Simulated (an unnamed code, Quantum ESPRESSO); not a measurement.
Some values are withheld and marked by numbers in brackets.

```
Mode couplings of AlZn in the L10 ordering in a second program
1.0
     2.81151    0.00000    0.00000
     0.00000    2.81151    0.00000
     0.00000    0.00000    3.86699
Al Zn
1 1
Direct
  0.00000 0.00000 0.00000
  0.50000 0.50000 0.50000
# method: DFT PBEsol, scalar-relativistic, plane waves, PAW (and 1 further level or step)
# program: the unnamed code and Quantum ESPRESSO 7.5
# settings of one run: cutoff 420 eV, 6×6×4 k-mesh, Gaussian occupations, smearing width 0.2 eV, 8×8×8 scattering mesh, electron occupations off, 2×2×2 q-mesh
# notes: The structure was built from a prototype and need not be the compound’s stable phase. The resistivity is not converged: the component that moves most changes by 63 % between the two finest meshes at 300 K. The structure is a hand-built model. In the run quoted no mode is imaginary at the wavevectors of the 2×2×2 mesh; wavevectors off that mesh are interpolated. Only scattering by harmonic phonons counts; impurities, grain boundaries and thermal expansion are left out. The structure was built by hand as an ordered model, and its stability against other phases was not tested.
# run: PBEsol, q 2×2×2, k 6×6×4, scattering 8×8×8 (Gaussian smearing of 0.2 eV)
# coupling constant λ: 0.472
# log mean phonon energy ħω_log: 17.4 meV
# states at the Fermi level: 0.337 states/eV/spin/cell
# resistivity at 300 K: [1]
# Drude plasma energy: 11.2, 11.2, 11.5 eV (xx, yy, zz)
# resistivity times mean free path: 6.24, 6.24, 5.62 × 10⁻¹⁶ Ω m² (xx, yy, zz)
# Hall coefficient at 300 K: -4.5, -4.5, -3.2 (field along x, y, z) × 10⁻¹¹ m³/C
# change between its two finest scattering meshes: λ 20 %, resistivity at 300 K 63 %
# time of that run: 37 s
# coupling λ by Gaussian sums at 0.2 eV, Quantum ESPRESSO, GBRV, cutoff 707 eV, q 2×2×2, k 8×8×6: 1.06
# coupling λ by Gaussian sums at 0.2 eV, Quantum ESPRESSO, GBRV, cutoff 707 eV, q 2×2×2, k 10×10×8: 0.798
```

Q: Give the missing entries.

[1] resistivity at 300 K (AlZn in the L10 ordering): 4.10, 4.10, 3.69 μΩ cm (xx, yy, zz). The high-temperature form ρ = 2π k_B T λ_tr/(ħ ε₀ ω_p²) gives 4.33 μΩ cm along x at 300 K, against 4.10 from the Boltzmann equation.

Measured cost of this study's runs, whether or not they are used above (PBEsol, AlZn, 2 atoms), on shared hosts:

| program | run | k-mesh | cutoff | q-mesh | dense mesh | hardware | runs | wall time |
| --- | --- | --- | --- | --- | --- | --- | --- | --- |
| unnamed code | SCF | 6×6×4 | 420 eV | – | – | 4 threads of Arm Neoverse V1 | 1 | 0.45 s |
| unnamed code | cell relaxation | 10×10×8 | 420 eV | – | – | 4 threads of Arm Neoverse V1 | 2 | 3 to 4 s each |
| unnamed code | DFPT phonons and electron-phonon coupling | 6×6×4 | 420 eV | 2×2×2 | 8×8×8 | 4 threads of Arm Neoverse V1 | 1 | 37 s |

Each time is that of one step. Some steps read the files of earlier runs, which need not all be listed here.

[Logs are printed without paths, hosts, clocks, repeated set-up lines and the standing remarks that a program may print on its own settings, such as how far it seeks lower states.]

[Hosts, paths, dates, database ids (printed as entryN), source tags and the programs' standing remarks are cut or masked in the printed files.]
